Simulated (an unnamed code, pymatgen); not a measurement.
# Powder patterns of Cu₂Au with pymatgen

Wanted: positions, intensities and indices of the lines of Cu2Au. The structure is made up (other elements in a known structure type) and was relaxed with DFT (PBEsol) in that symmetry; it need not be stable.

Library: pymatgen 2026.9.24; kinematic powder X-ray diffraction, neutral independent atoms without anomalous dispersion, Lorentz-polarisation factor of an unpolarised beam without monochromator.

## Run 1: Cu Kα (mean) X-rays, λ = 1.54184 Å

run.py:

```python
from pymatgen.analysis.diffraction.xrd import XRDCalculator
from pymatgen.core import Lattice, Structure

s = Structure.from_spacegroup(
    "I4/mcm", Lattice.tetragonal(5.721, 5.44295),
    ["Au", "Cu"],
    [[0, 0, 0.75],
     [0.15034, 0.34966, 0.5]], tol=1e-3)
print(s.composition.formula, "|", len(s), "sites | density %.3f g/cm^3" % s.density)
calc = XRDCalculator(wavelength="CuKa")
pat = calc.get_pattern(s, two_theta_range=(0, 90))
print("2theta      d       I   hkl x multiplicity")
for tt, d, i, hkls in zip(pat.x, pat.d_hkls, pat.y, pat.hkls):
    if i >= 1:
        print("%7.3f %7.4f %7.2f  " % (tt, d, i) + " ".join("(" + " ".join(map(str, h["hkl"])) + ")x%d" % h["multiplicity"] for h in hkls))
```

```console
$ python run.py
```

```text
Cu8 Au4 | 12 sites | density 12.082 g/cm^3
2theta      d       I   hkl x multiplicity
 21.972  4.0454   83.66  (1 1 0)x4
 31.270  2.8605   37.81  (2 0 0)x4
 32.911  2.7215    2.40  (0 0 2)x2
 38.895  2.3155   40.13  (2 1 1)x16
 39.925  2.2581  100.00  (1 1 2)x8
 44.808  2.0227   26.88  (2 2 0)x4
 46.033  1.9717   64.42  (2 0 2)x8
 50.444  1.8091   63.60  (3 1 0)x8
 56.703  1.6234   20.70  (2 2 2)x8
 60.806  1.5233    1.38  (3 2 1)x16
 61.553  1.5066   14.89  (3 1 2)x16
 62.786  1.4800    8.87  (2 1 3)x16
 65.233  1.4303    1.78  (4 0 0)x4
 69.019  1.3607    8.98  (0 0 4)x2
 69.739  1.3485    1.13  (3 3 0)x4
 69.971  1.3445    2.44  (4 1 1)x16
 73.416  1.2897    6.86  (1 1 4)x8
 74.117  1.2793   14.71  (4 2 0)x8
 75.022  1.2661   24.10  (4 0 2)x8
 77.714  1.2288    6.26  (2 0 4)x8
 79.291  1.2083   22.67  (3 3 2)x8
 83.501  1.1577   11.74  (4 2 2)x16
 86.128  1.1290    8.69  (2 2 4)x8
 86.803  1.1220    7.56  (5 1 0)x8
 88.767  1.1022    1.25  (4 1 3)x16
```

Run time: 1.1 s on 4 threads of Arm Neoverse V2, on a shared host, peak memory 0.18 GiB.

25 lines are printed; the strongest is 112 at 39.92° (d = 2.258 Å).

## Run 2

Contents of sample.cif:

```cif
data_sample
_cell_length_a 5.72100
_cell_length_b 5.72100
_cell_length_c 5.44295
_cell_angle_alpha 90.0000
_cell_angle_beta 90.0000
_cell_angle_gamma 90.0000
_space_group_name_H-M_alt 'I4/mcm'
_space_group_IT_number 140
loop_
_space_group_symop_operation_xyz
  'x,y,z'
  '-x,-y,-z'
  '-y,x,z'
  'y,-x,-z'
  '-x,-y,z'
  'x,y,-z'
  'y,-x,z'
  '-y,x,-z'
  'x,-y,-z+1/2'
  '-x,y,z+1/2'
  '-y,-x,-z+1/2'
  'y,x,z+1/2'
  '-x,y,-z+1/2'
  'x,-y,z+1/2'
  'y,x,-z+1/2'
  '-y,-x,z+1/2'
  'x+1/2,y+1/2,z+1/2'
  '-x+1/2,-y+1/2,-z+1/2'
  '-y+1/2,x+1/2,z+1/2'
  'y+1/2,-x+1/2,-z+1/2'
  '-x+1/2,-y+1/2,z+1/2'
  'x+1/2,y+1/2,-z+1/2'
  'y+1/2,-x+1/2,z+1/2'
  '-y+1/2,x+1/2,-z+1/2'
  'x+1/2,-y+1/2,-z'
  '-x+1/2,y+1/2,z'
  '-y+1/2,-x+1/2,-z'
  'y+1/2,x+1/2,z'
  '-x+1/2,y+1/2,-z'
  'x+1/2,-y+1/2,z'
  'y+1/2,x+1/2,-z'
  '-y+1/2,-x+1/2,z'
loop_
_atom_site_label
_atom_site_type_symbol
_atom_site_fract_x
_atom_site_fract_y
_atom_site_fract_z
_atom_site_occupancy
  Au1 Au 0.000000 0.000000 0.750000 1
  Cu1 Cu 0.15034 0.34966 0.500000 1
```

Contents of run.py:

```python
from pymatgen.analysis.diffraction.xrd import XRDCalculator
from pymatgen.core import Structure

s = Structure.from_file("sample.cif")
print(s.composition.formula, "|", len(s), "sites | density %.3f g/cm^3" % s.density)
calc = XRDCalculator(wavelength=8.048, debye_waller_factors={"Au": 1.01, "Cu": 1.08})
pat = calc.get_pattern(s, two_theta_range=(5, 90))
from math import pi
print("  2theta        Q        d        I  hkl")
for tt, d, i, hkls in zip(pat.x, pat.d_hkls, pat.y, pat.hkls):
    if i >= 2:
        print(f"{tt:8.3f} {2 * pi / d:8.4f} {d:8.4f} {i:8.2f}  " + " ".join("(" + " ".join(map(str, h["hkl"])) + ")x%d" % h["multiplicity"] for h in hkls))
```

```console
$ python run.py
```

```text
Cu8 Au4 | 12 sites | density 12.082 g/cm^3
  2theta        Q        d        I  hkl
  89.397   1.0983   5.7210   100.00  (1 0 0)x4
```

Run time: 1.1 s on 4 threads of Arm Neoverse V2 (shared host), peak memory 0.18 GiB.

What went wrong?

The fault: photon energy in keV typed as the wavelength. 8.048 keV is λ = 12.398/8.048 = 1.5406 Å. At λ = 8.048 Å only planes with d > λ/2 = 4.02 Å can diffract. This output isn't the pattern of the compound under the conditions meant.

**Reading.** The cell of run 1 is tetragonal, I4/mcm. All indices obey h+k+l=2n, so the lattice is body-centred (I). Further conditions: 0kl: l=2n (conditions on zones mark glide planes, those on rows screw axes). Absences alone leave I4cm, I-4c2 and I4/mcm; intensities must choose among them.

[Logs are printed without paths, hosts, clocks, repeated set-up lines and the standing remarks that a program may print on its own settings, such as how far it seeks lower states.]

[A formula made up here can match a known compound.]
